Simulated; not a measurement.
Entries from a set of simulations; values are calculated unless marked as measured.

### How much does Sc in Ag(111), 2x2 scatter?

The cell holds 44 atoms: 43 Ag and 1 Sc. Its edges and angles: a = 5.779 Å, b = 5.779 Å, c = 26.004 Å, α = 86.8°, β = 93.2°, γ = 120.0°. It derives from Ag. Regions: lead, 24 atoms (24 Ag); scattering region, 20 atoms (19 Ag and 1 Sc). The structure is stacked along c, and the current runs across the ab planes.

- method: plane-wave DFT, PBE, PAW files; ballistic transport by layer matching (Landauer), zero bias; PAW set soft_1 (and 1 further level or step)
- program: unnamed code
- settings of one run: cutoff 420 eV, 4×4×1 k-mesh, Fermi-Dirac occupations, smearing width 0.1 eV, face Ag(111), defect Sc, site substitutional, lateral cell 2x2, PAW set soft 1
- cost: 1 run, 7.8 min in all on 4 threads of Arm Neoverse V2, shared host (the runs of this entry)
- share of channels that pass, rigid: 0.723
- area resistance, rigid: 0.447 fΩ m²
- resistivity per at.% from the area resistance, times 3/4, rigid: 5.68 µΩ cm

The plane of defects adds 0.45 fΩ m². Scaled to one atomic per cent that is 7.6 µΩ cm as it stands and 5.7 with the factor 3/4 for isotropic scattering on a spherical Fermi surface; with the reflection in place of the resistance taken as linear in the density it would be 4.1. These are rough estimates of the dilute value, not bounds. One Sc in each 2x2 cell reflects 28 % of the lead's channels.

[Hosts, paths, dates, database ids (printed as entryN), source tags and the programs' standing remarks are cut or masked in the printed files.]
